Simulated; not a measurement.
**Simulated STM of Rh(210)**

Aim: Tersoff-Hamann images and vacuum spectra of Rh(210).

Calculated with an electronic-structure code; plane-wave DFT, r2SCAN, built-in PAW, in the first sound run; inputs show where later runs differ.

This is a report of a sequence of runs, with most program output left out.

### 1. Starting point

The cell holds 11 atoms: 11 Rh. Its edges and angles: a = 3.800 Å, b = 4.654 Å, c = 25.497 Å, α = 90.0°, β = 90.0°, γ = 114.1°. Vacuum lies along c.

### 2. Relaxation

The structure is relaxed first, because levels and dipoles at a surface follow the positions of the outer atoms.

input.yaml reads:

```yaml
crystal:
  lattice:
    - [3.8, 0.0, 0.0]
    - [-1.9, 4.24852916, 0.0]
    - [0.0, 0.0, 25.4970583145]
  atoms:
    - { symbol: Rh, position: [0.1, 0.2, 0.3333717912] }
    - { symbol: Rh, position: [0.8, 0.6, 0.3666974329] }
    - { symbol: Rh, position: [0.5, 0.0, 0.4000230747] }
    - { symbol: Rh, position: [0.2, 0.4, 0.4333487165] }
    - { symbol: Rh, position: [0.9, 0.8, 0.4666743582] }
    - { symbol: Rh, position: [0.6, 0.2, 0.5] }
    - { symbol: Rh, position: [0.3, 0.6, 0.5333256418] }
    - { symbol: Rh, position: [0.0, 0.0, 0.5666512835] }
    - { symbol: Rh, position: [0.7, 0.4, 0.5999769253] }
    - { symbol: Rh, position: [0.4, 0.8, 0.6333025671] }
    - { symbol: Rh, position: [0.1, 0.2, 0.6666282088] }
kpoints:
  mp_grid: { grid: [8, 7, 1] }
hamiltonian:
  xc: r2scan
scf:
  occupations: { method: fermi_dirac, width: 0.1 }
  convergence: { dr2_threshold: 1.0e-08 }
efield:
  axis: 3
  dipole_correction: true
  ramp_position: 0.97
  ramp_width: 0.06
relax:
  f_tol: 0.015
  max_steps: 90
  constraints: [{ sites: [0, 1, 2] }]
output:
  write_potential: true
  write_density: true
  volumetric_format: npy
```

The run is started by

```bash
$ dft run input.yaml --threads 4 --pin off --max-ram 12288MiB --backend cpu --events-out ev --progress --plain --runs-dir out
```

Elapsed: 13 min, on 4 threads of Arm Neoverse N1, shared host; peak memory 3.2 GiB; 50 min of CPU time.

Relaxation path:

| step | energy less that of the first step (eV) | largest force component (eV/Å) |
| --- | --- | --- |
| 1 | 0.0000 | 1.2657 |
| 2 | -0.1091 | 0.5150 |
| 3 | -0.1275 | 0.0725 |
| 4 | -0.1285 | 0.0122 |

The atoms that moved most (Å):

| atom | dx | dy | dz | length |
| --- | --- | --- | --- | --- |
| Rh11 | 0.003 | -0.001 | -0.181 | 0.181 |
| Rh10 | 0.002 | 0.003 | -0.087 | 0.087 |
| Rh7 | 0.002 | -0.021 | -0.060 | 0.063 |
| Rh8 | 0.002 | -0.016 | -0.054 | 0.056 |
| Rh4 | 0.001 | 0.009 | -0.055 | 0.056 |
| Rh5 | 0.001 | 0.019 | -0.033 | 0.038 |
| Rh6 | 0.001 | 0.005 | -0.029 | 0.030 |
| Rh9 | 0.003 | 0.018 | -0.004 | 0.019 |

Numbers from this step:

| Quantity | Value |
| --- | --- |
| energy at zero smearing | -70562.2486 eV |
| work function, upper face | 4.620 eV |
| work function, lower face | 4.553 eV |
| dipole along the normal | -0.005986 e·Å |
| step between the vacuum levels | 0.06708 eV |

The relaxation took 4 steps and lowered the energy by 0.13 eV; the largest force on the free atoms ends at 0.012 eV/Å.

The work function of the upper face is 4.62 eV.

### 3. Band densities for the images

This step: plane-wave DFT, r2SCAN, built-in PAW; Tersoff-Hamann images.

In the Tersoff-Hamann model the current follows the density of the states between the Fermi level and the bias, at the tip's place. That density is a faint tail, so the mesh is dense, empty bands are added and converged tightly, and narrow windows give the spectrum.

input.yaml reads:

```yaml
crystal:
  lattice:
    - [3.8, 0.0, 0.0]
    - [-1.9, 4.24852916, 0.0]
    - [0.0, 0.0, 25.4970583145]
  atoms:
    - { symbol: Rh, position: [0.1, 0.2, 0.3333717912] }
    - { symbol: Rh, position: [0.8, 0.6, 0.3666974329] }
    - { symbol: Rh, position: [0.5, 0.0, 0.4000230747] }
    - { symbol: Rh, position: [0.2013798686, 0.4021266756, 0.4311839655] }
    - { symbol: Rh, position: [0.9024579044, 0.8045027539, 0.4653993809] }
    - { symbol: Rh, position: [0.6009115164, 0.2010702233, 0.4988517017] }
    - { symbol: Rh, position: [0.2979327074, 0.5950042109, 0.5309832208] }
    - { symbol: Rh, position: [-0.0013880193, -0.0037099192, 0.564536116] }
    - { symbol: Rh, position: [0.7028919158, 0.4042194798, 0.5998174112] }
    - { symbol: Rh, position: [0.4008504722, 0.8006671435, 0.6298928345] }
    - { symbol: Rh, position: [0.1008108471, 0.1998127886, 0.659542779] }
kpoints:
  mp_grid: { grid: [18, 14, 1] }
hamiltonian:
  xc: r2scan
scf:
  occupations: { method: fermi_dirac, width: 0.05 }
  convergence: { dr2_threshold: 1.0e-09 }
  n_extra_bands: 23
efield:
  axis: 3
  dipole_correction: true
  ramp_position: 0.97
  ramp_width: 0.06
output:
  band_densities:
    - { e_range: [-0.1, 0] }
    - { e_range: [-0.5, 0] }
    - { e_range: [-1.0, 0] }
    - { e_range: [0, 0.1] }
    - { e_range: [0, 0.5] }
    - { e_range: [0, 1.0] }
    - { e_range: [-2.0, -1.8] }
    - { e_range: [-1.8, -1.6] }
    - { e_range: [-1.6, -1.4] }
    - { e_range: [-1.4, -1.2] }
    - { e_range: [-1.2, -1.0] }
    - { e_range: [-1.0, -0.8] }
    - { e_range: [-0.8, -0.6] }
    - { e_range: [-0.6, -0.4] }
    - { e_range: [-0.4, -0.2] }
    - { e_range: [-0.2, 0.0] }
    - { e_range: [0.0, 0.2] }
    - { e_range: [0.2, 0.4] }
    - { e_range: [0.4, 0.6] }
    - { e_range: [0.6, 0.8] }
    - { e_range: [0.8, 1.0] }
    - { e_range: [1.0, 1.2] }
    - { e_range: [1.2, 1.4] }
    - { e_range: [1.4, 1.6] }
    - { e_range: [1.6, 1.8] }
    - { e_range: [1.8, 2.0] }
  band_residual_tolerance: 0.0001
  dos: { projected: true, e_range: [-5, 4] }
  write_potential: true
  write_density: true
  volumetric_format: npy
```

Elapsed: 24 min, on 4 threads; peak memory 7.8 GiB.

Numbers from this step:

```
energy at zero smearing        : -70562.2470 eV
work function, upper face      : 4.630 eV
work function, lower face      : 4.563 eV
dipole along the normal        : -0.006003 e·Å
decay constant at -0.1 V       : 1.190 Å⁻¹
decay constant at -0.5 V       : 1.219 Å⁻¹
decay constant at -1 V         : 1.236 Å⁻¹
decay constant at +0.1 V       : 1.195 Å⁻¹
decay constant at +0.5 V       : 1.190 Å⁻¹
decay constant at +1 V         : 1.084 Å⁻¹
step between the vacuum levels : 0.06726 eV
```

Tip height over the top atom over a1 and a2. Constant current at the density 1.949e-06 e/Å^3, sample bias +0.1 V.

Ten even steps from '0' (3.88 Å) to '9' (4.12 Å):
```
777776665555444444445556666777
555555444433333333334445555555
444333332222222222223333344444
222222211111111111112222222222
111111111111111111111111111111
000000111111111000000000000000
000111111111111110000000000000
111122222222222211100000000000
223333344443333222211111111112
444455555555544433322222222233
556666666666655544433333334445
777778888777766555444444455566
888899998888776665555555666777
999999999988877666666666777888
999999999988877666666667778899
999999999888776666666677788899
999999888777666655666677788889
888888777666555555555666777888
```
Columns: a1 from 0 to 0.967; rows upwards: a2 from 0 to 0.944.

Tip height over the top atom over a1 and a2. Constant current at the density 3.689e-05 e/Å^3, sample bias +1 V.

Values in Å, 12 rows by 16 columns, each cell a mean:
```
4.01 4.00 3.99 3.98 3.97 3.96 3.95 3.95 3.95 3.95 3.96 3.98 3.99 4.00 4.01 4.01
3.95 3.95 3.94 3.94 3.93 3.92 3.92 3.92 3.92 3.93 3.93 3.94 3.95 3.95 3.95 3.95
3.90 3.90 3.90 3.90 3.90 3.90 3.90 3.90 3.90 3.90 3.90 3.90 3.90 3.90 3.90 3.90
3.89 3.90 3.90 3.91 3.91 3.92 3.92 3.91 3.91 3.90 3.89 3.88 3.88 3.88 3.88 3.88
3.92 3.93 3.94 3.95 3.96 3.96 3.95 3.94 3.93 3.92 3.90 3.89 3.88 3.88 3.89 3.90
3.96 3.98 4.00 4.01 4.01 4.00 3.99 3.98 3.96 3.94 3.92 3.91 3.91 3.91 3.93 3.94
4.03 4.05 4.06 4.07 4.06 4.06 4.04 4.02 4.00 3.98 3.96 3.95 3.96 3.97 3.99 4.01
4.08 4.09 4.10 4.10 4.10 4.08 4.06 4.04 4.02 4.00 3.99 3.99 4.00 4.01 4.04 4.06
4.12 4.13 4.13 4.12 4.11 4.09 4.07 4.05 4.03 4.02 4.01 4.02 4.04 4.06 4.08 4.10
4.12 4.13 4.13 4.12 4.10 4.08 4.06 4.04 4.03 4.02 4.02 4.03 4.05 4.07 4.09 4.11
4.10 4.10 4.10 4.09 4.07 4.05 4.03 4.02 4.01 4.01 4.02 4.03 4.05 4.07 4.08 4.10
4.07 4.07 4.06 4.04 4.03 4.01 4.00 3.99 3.98 3.99 4.00 4.01 4.03 4.05 4.06 4.07
```
Columns: a1 from 0 to 0.967; rows upwards: a2 from 0 to 0.944.

Tip height over the top atom over a1 and a2. Constant current at the density 4.596e-04 e/Å^3, sample bias -0.5 V.

Ten even steps from '0' (2.10 Å) to '9' (2.74 Å):
```
888877776666555555666677788888
777766665555555555556666777777
665555555544444445555555666666
444444444444444444444444444444
333333333444433333333333322233
222233333333333332222111111111
122233333443333322111000000001
223334444444433322110000000011
344445555554444332211000011223
455566666665554433221111223344
666777777766655443333233344555
778888888777665554444444555667
888999888887766555444555667778
999999998887776655555566778889
999999998887766665566667788899
999999998887766666666777889999
999999988777666666666778889999
999988887766666566666777888999
```
Columns: a1 from 0 to 0.967; rows upwards: a2 from 0 to 0.944.

Tip height over the top atom over a1 and a2. Constant current at the density 1.971e-05 e/Å^3, sample bias -1 V.

Values in Å, 12 rows by 16 columns, each cell a mean:
```
4.04 4.04 4.03 4.02 4.02 4.01 4.00 4.00 4.00 4.01 4.01 4.02 4.03 4.04 4.04 4.04
4.00 4.00 3.99 3.99 3.98 3.98 3.98 3.98 3.98 3.98 3.99 3.99 4.00 4.00 4.00 4.00
3.94 3.95 3.95 3.95 3.95 3.95 3.95 3.95 3.95 3.95 3.95 3.94 3.94 3.94 3.94 3.94
3.91 3.92 3.93 3.93 3.94 3.94 3.94 3.93 3.93 3.92 3.92 3.91 3.91 3.91 3.91 3.91
3.91 3.92 3.93 3.94 3.94 3.94 3.94 3.93 3.92 3.91 3.90 3.89 3.89 3.89 3.89 3.90
3.94 3.95 3.96 3.97 3.97 3.96 3.96 3.95 3.93 3.92 3.91 3.90 3.90 3.90 3.91 3.92
3.99 4.00 4.00 4.01 4.01 4.00 3.99 3.98 3.96 3.95 3.94 3.93 3.93 3.94 3.96 3.97
4.03 4.04 4.04 4.04 4.04 4.03 4.02 4.00 3.99 3.98 3.97 3.97 3.97 3.99 4.00 4.01
4.07 4.08 4.08 4.07 4.07 4.06 4.04 4.03 4.01 4.01 4.01 4.01 4.02 4.03 4.05 4.06
4.09 4.09 4.09 4.09 4.08 4.06 4.05 4.04 4.03 4.03 4.03 4.03 4.04 4.06 4.07 4.08
4.10 4.10 4.09 4.08 4.07 4.06 4.05 4.04 4.03 4.03 4.04 4.05 4.06 4.07 4.08 4.09
4.08 4.08 4.07 4.06 4.05 4.04 4.03 4.03 4.03 4.03 4.03 4.04 4.06 4.07 4.07 4.08
```
Columns: a1 from 0 to 0.967; rows upwards: a2 from 0 to 0.944.

Density over a1 and a2. Constant height 4 Å over the top atom, sample bias -0.1 V.

Values in units of 1e-6 e/Å³, 12 rows by 16 columns, each cell a mean:
```
2.5 2.5 2.5 2.5 2.4 2.4 2.4 2.4 2.4 2.4 2.4 2.4 2.5 2.5 2.5 2.5
2.2 2.2 2.2 2.2 2.2 2.2 2.2 2.2 2.2 2.2 2.2 2.2 2.2 2.2 2.2 2.2
1.9 2.0 2.0 2.0 2.0 2.0 2.0 2.0 2.0 2.0 2.0 1.9 1.9 1.9 1.9 1.9
1.8 1.8 1.9 1.9 2.0 2.0 2.0 1.9 1.9 1.9 1.8 1.8 1.8 1.7 1.8 1.8
1.8 1.9 1.9 2.0 2.0 2.0 2.0 1.9 1.9 1.8 1.8 1.7 1.7 1.7 1.7 1.8
2.0 2.1 2.1 2.1 2.2 2.1 2.1 2.0 2.0 1.9 1.8 1.8 1.8 1.8 1.8 1.9
2.3 2.4 2.4 2.4 2.4 2.4 2.3 2.2 2.2 2.1 2.0 2.0 2.0 2.1 2.1 2.2
2.6 2.7 2.7 2.7 2.7 2.6 2.5 2.4 2.3 2.3 2.2 2.2 2.3 2.3 2.4 2.5
2.9 3.0 3.0 3.0 2.9 2.8 2.7 2.6 2.5 2.5 2.5 2.5 2.6 2.7 2.8 2.9
3.1 3.1 3.1 3.0 3.0 2.9 2.8 2.7 2.6 2.6 2.6 2.7 2.7 2.8 2.9 3.0
3.1 3.0 3.0 3.0 2.9 2.8 2.7 2.7 2.7 2.7 2.7 2.7 2.8 2.9 3.0 3.0
2.9 2.9 2.8 2.8 2.7 2.7 2.6 2.6 2.6 2.6 2.6 2.7 2.7 2.8 2.8 2.9
```
Columns: a1 from 0 to 0.967; rows upwards: a2 from 0 to 0.944.

Table of local density of states 4 A over the top atom by energy, zero at the Fermi level; values in e/(Å³ eV):

| energy (eV) | mean over the cell | over Rh (atom 11) |
| --- | --- | --- |
| -1.90 | 2.7e-6 | 2.6e-6 |
| -1.70 | 4.7e-6 | 4.8e-6 |
| -1.50 | 7.0e-6 | 7.4e-6 |
| -1.30 | 4.8e-6 | 5.5e-6 |
| -1.10 | 5.5e-6 | 6.9e-6 |
| -0.90 | 8.4e-6 | 9.8e-6 |
| -0.70 | 1.8e-5 | 2.3e-5 |
| -0.50 | 2.6e-5 | 3.3e-5 |
| -0.30 | 2.3e-5 | 3.2e-5 |
| -0.10 | 2.2e-5 | 2.8e-5 |
| -0.05 | 2.3e-5 | 3.1e-5 |
| 0.05 | 1.9e-5 | 2.6e-5 |
| 0.10 | 2.1e-5 | 2.8e-5 |
| 0.30 | 1.8e-5 | 2.7e-5 |
| 0.50 | 2.6e-5 | 4.0e-5 |
| 0.70 | 2.9e-5 | 4.4e-5 |
| 0.90 | 9.0e-5 | 1.1e-4 |
| 1.10 | 8.1e-5 | 9.8e-5 |
| 1.30 | 6.8e-5 | 8.2e-5 |
| 1.50 | 6.7e-5 | 8.4e-5 |
| 1.70 | 4.9e-5 | 6.0e-5 |
| 1.90 | 5.9e-5 | 7.4e-5 |

States from -0.1 to 0 eV. Planar mean of the window's density against height over the top atom:

| height over the top atom (Å) | planar mean of the window's density (e/Å³) |
| --- | --- |
| 1.50 | 8.5e-4 |
| 1.75 | 4.7e-4 |
| 2.00 | 2.6e-4 |
| 2.25 | 1.5e-4 |
| 2.50 | 8.2e-5 |
| 2.75 | 4.6e-5 |
| 3.00 | 2.5e-5 |
| 3.25 | 1.4e-5 |
| 3.50 | 7.7e-6 |
| 3.75 | 4.3e-6 |
| 4.00 | 2.3e-6 |
| 4.25 | 1.3e-6 |
| 4.50 | 7.1e-7 |
| 4.75 | 3.9e-7 |
| 5.00 | 2.2e-7 |
| 5.25 | 1.2e-7 |
| 5.50 | 6.6e-8 |
| 5.75 | 3.7e-8 |
| 6.00 | 2.0e-8 |
| 6.25 | 1.1e-8 |
| 6.50 | 6.3e-9 |
| 6.75 | 3.5e-9 |
| 7.00 | 2.0e-9 |

Projected DOS per atom over height of the atomic layer and energy from the Fermi level. Layers: Rh Rh Rh Rh Rh Rh Rh Rh Rh Rh Rh from below.

Ten even steps from '0' (0.15 states/eV) to '9' (2.58 states/eV), each cell a mean:
```
00000000000
00000000000
00000000000
00000000000
00000000000
00000000000
00000000001
33323233333
66666766666
76554445567
97454245479
95434444558
85534643557
96545454568
85444343456
87455445477
77667875667
56655764656
36544444655
26554445564
14543334552
13654335531
```
Columns: height of the atomic layer (Å) from 8.5 to 16.8 (not evenly spaced); rows upwards: energy from the Fermi level (eV) from -4.97 to 3.92.

Band density in the ca plane at fractional y = 0.200, with atoms of Rh within 0.2 Å of it.

Ten steps, logarithmic in the rise over the least value, from '0' (0.00 Å⁻³) to '9' (0.14 Å⁻³), each cell a mean:
```
00013577763013322112112332114677642100000000
00012344321122111245421112211234432100000000
00001222112333212467641023332112221000000000
00001111112454313678752134542111111000000000
00001111112444212577752124432112211000000000
00012333211232111356531112221123321000000000
00013466642112221123211222113556542100000000
00123688974124432101012343115888753100000000
00124689984135653100013554226999753100000000
00124689984124542100013454126999753100000000
```
Columns run along c (16.0 Å, from fractional 0.23 to 0.86 of the cell), rows up along a (3.8 Å). Atoms in or near the plane, at fractional coordinates: Rh at (0.33, 0.10), Rh at (0.50, 0.60), Rh at (0.66, 0.10).

Band density in the ca plane at fractional y = 0.200, with atoms of Rh within 0.2 Å of it.

Values in Å⁻³, 6 rows by 16 columns, each cell a mean:
```
0.00 0.02 0.16 0.08 0.01 0.02 0.02 0.02 0.02 0.01 0.07 0.14 0.02 0.00 0.00 0.00
0.00 0.01 0.02 0.01 0.03 0.01 0.09 0.12 0.01 0.03 0.01 0.01 0.01 0.00 0.00 0.00
0.00 0.00 0.01 0.01 0.05 0.01 0.12 0.16 0.01 0.05 0.02 0.01 0.00 0.00 0.00 0.00
0.00 0.01 0.05 0.02 0.01 0.01 0.04 0.06 0.01 0.01 0.02 0.05 0.01 0.00 0.00 0.00
0.00 0.03 0.34 0.20 0.02 0.04 0.01 0.01 0.03 0.02 0.18 0.31 0.03 0.00 0.00 0.00
0.00 0.04 0.47 0.31 0.02 0.06 0.01 0.01 0.05 0.03 0.26 0.44 0.04 0.00 0.00 0.00
```
Columns run along c (16.0 Å, from fractional 0.23 to 0.86 of the cell), rows up along a (3.8 Å). Atoms in or near the plane, at fractional coordinates: Rh at (0.33, 0.10), Rh at (0.50, 0.60), Rh at (0.66, 0.10).

Band density in the ca plane at fractional y = 0.200, with atoms of Rh within 0.2 Å of it.

Ten steps, logarithmic in the rise over the least value, from '0' (0.0 Å⁻³) to '9' (1.3 Å⁻³), each cell a mean:
```
00013578763112322122212332114677642100000000
00012345431122111356421122211344321000000000
00001222212343212478642123432122211000000000
00001111113454313678752134543111110000000000
00001121112444212578752124442111111000000000
00011233321232111367631112221233321000000000
00012467642112221234321222113566532100000000
00023689874123432111112343125788742100000000
00124789985224543200123454236999753100000000
00124689985224443110123443126899753100000000
```
Columns run along c (16.0 Å, from fractional 0.23 to 0.86 of the cell), rows up along a (3.8 Å). Atoms in or near the plane, at fractional coordinates: Rh at (0.33, 0.10), Rh at (0.50, 0.60), Rh at (0.66, 0.10).

By hand: a state at energy E under a flat barrier decays with κ = 0.512 √(barrier in eV) Å⁻¹. For the window at +0.1 V the mean barrier is 4.63 − (+0.05) = 4.58 eV, so κ = 1.10 Å⁻¹ for states at the zone centre; the fit gives 1.20 Å⁻¹. It is larger, as for states with momentum along the surface, which decay faster.

Over the biases and setpoints the corrugation runs from 0.22 to 0.76 Å.

### 4. A changed input

A run with a changed input: it repeats the earlier run that gave the images with kpoints.mp_grid.grid from [18, 14, 1] to [5, 4, 1]; its output block differs too.

input.yaml, the sections that differ from step 3:

```yaml
kpoints:
  mp_grid: { grid: [5, 4, 1] }
output:
  band_densities: [{ e_range: [-0.5, 0] }, { e_range: [0, 0.5] }]
  write_potential: true
  write_density: true
  volumetric_format: npy
# crystal, hamiltonian, scf, efield: as in step 3
```

Wall time 2.2 min (4 threads); peak memory 2.3 GiB.

| quantity | this run | earlier run | difference |
| --- | --- | --- | --- |
| work function, upper face (eV) | 4.620 | 4.630 | -0.0099 |
| work function, lower face (eV) | 4.551 | 4.563 | -0.012 |
| dipole along the normal (e·Å) | -0.006168 | -0.006003 | -1.6e-4 |
| decay constant at -0.5 V (Å⁻¹) | 1.212 | 1.219 | -0.0076 |
| corrugation at -0.5 V, setpoint from 2.5 Å (Å) | 0.7056 | 0.6430 | 0.063 |
| decay constant at +0.5 V (Å⁻¹) | 1.192 | 1.190 | 0.0015 |
| corrugation at +0.5 V, setpoint from 2.5 Å (Å) | 0.7379 | 0.7613 | -0.023 |

What moves beyond 0.01 in its unit (for the dipole 0.5 % and 5e-5 e·Å, for corrugations under 0.1 Å a tenth of their size): corrugation at -0.5 V, setpoint from 2.5 Å (+0.0625 Å), dipole along the normal (-0.000164 e·Å), corrugation at +0.5 V, setpoint from 2.5 Å (-0.0234 Å) and work function, lower face (-0.0118 eV).

The change shows in the results, which are not taken further.

### 5. The same run with other settings

Another changed input: it repeats the earlier run that gave the images with scf.algorithm to direct_min; its output block differs too.

input.yaml: that of step 4 with these lines changed.

```diff
@@ -18,3 +18,3 @@
 kpoints:
-  mp_grid: { grid: [5, 4, 1] }
+  mp_grid: { grid: [18, 14, 1] }
 hamiltonian:
@@ -25,2 +25,3 @@
   n_extra_bands: 23
+  algorithm: direct_min
 efield:
```

Run time: 0.86 s. Hardware: 4 threads; peak memory 0.28 GiB.

The input was rejected at the start.

The program's message: “Error: memory limit exceeded: the `scf loop` phase needs 14.64 GiB against the run's memory maximum of 12.00 GiB; largest carriers: free-energy minimisation 11.23 GiB, wavefunctions 2.33 GiB, unmodell …”

### 6. What came out

| Item | Value |
| --- | --- |
| work function | 4.63 eV |
| filled states, sample bias -0.1 V, setpoint the mean density at 2.5 Å | corrugation 0.69 Å, highest over Rh |
| filled states, sample bias -0.1 V, setpoint the mean density at 4 Å | corrugation 0.26 Å, highest over Rh |
| filled states, sample bias -0.5 V, setpoint the mean density at 2.5 Å | corrugation 0.64 Å, highest over Rh |
| filled states, sample bias -0.5 V, setpoint the mean density at 4 Å | corrugation 0.24 Å, highest over Rh |
| filled states, sample bias -1 V, setpoint the mean density at 2.5 Å | corrugation 0.59 Å, highest over Rh |
| filled states, sample bias -1 V, setpoint the mean density at 4 Å | corrugation 0.22 Å, highest over Rh |
| empty states, sample bias +0.1 V, setpoint the mean density at 2.5 Å | corrugation 0.65 Å, highest over Rh |
| empty states, sample bias +0.1 V, setpoint the mean density at 4 Å | corrugation 0.23 Å, highest over Rh |
| empty states, sample bias +0.5 V, setpoint the mean density at 2.5 Å | corrugation 0.76 Å, highest over Rh |
| empty states, sample bias +0.5 V, setpoint the mean density at 4 Å | corrugation 0.31 Å, highest over Rh |
| empty states, sample bias +1 V, setpoint the mean density at 2.5 Å | corrugation 0.73 Å, highest over Rh |
| empty states, sample bias +1 V, setpoint the mean density at 4 Å | corrugation 0.26 Å, highest over Rh |

**Reading.** The bright spots lie over Rh in the filled states and over Rh in the empty states, with corrugations from 0.22 to 0.76 Å. Between 3 and 5 Å the density falls as exp(−2κz) with κ from 1.08 to 1.24 Å⁻¹, so the current drops by a factor of 8.7 to 12 per ångström. On this stepped face the corrugation is mostly the profile of the step. Windows of 0.1 eV or less hold few states of the mesh, so their images are sensitive to sampling. The Tersoff-Hamann model takes an s-wave tip and leaves out forces between tip and sample. Images nearer than 3 Å are at the edge of what it can describe. The in-plane cell was held at the value typed in, not relaxed. Spin-orbit coupling is left out, which matters for the bands of elements this heavy.

[Logs are printed without paths, hosts, clocks, repeated set-up lines and the standing remarks that a program may print on its own settings, such as how far it seeks lower states.]

[Hosts, paths, dates, database ids (printed as entryN), source tags and the programs' standing remarks are cut or masked in the printed files.]
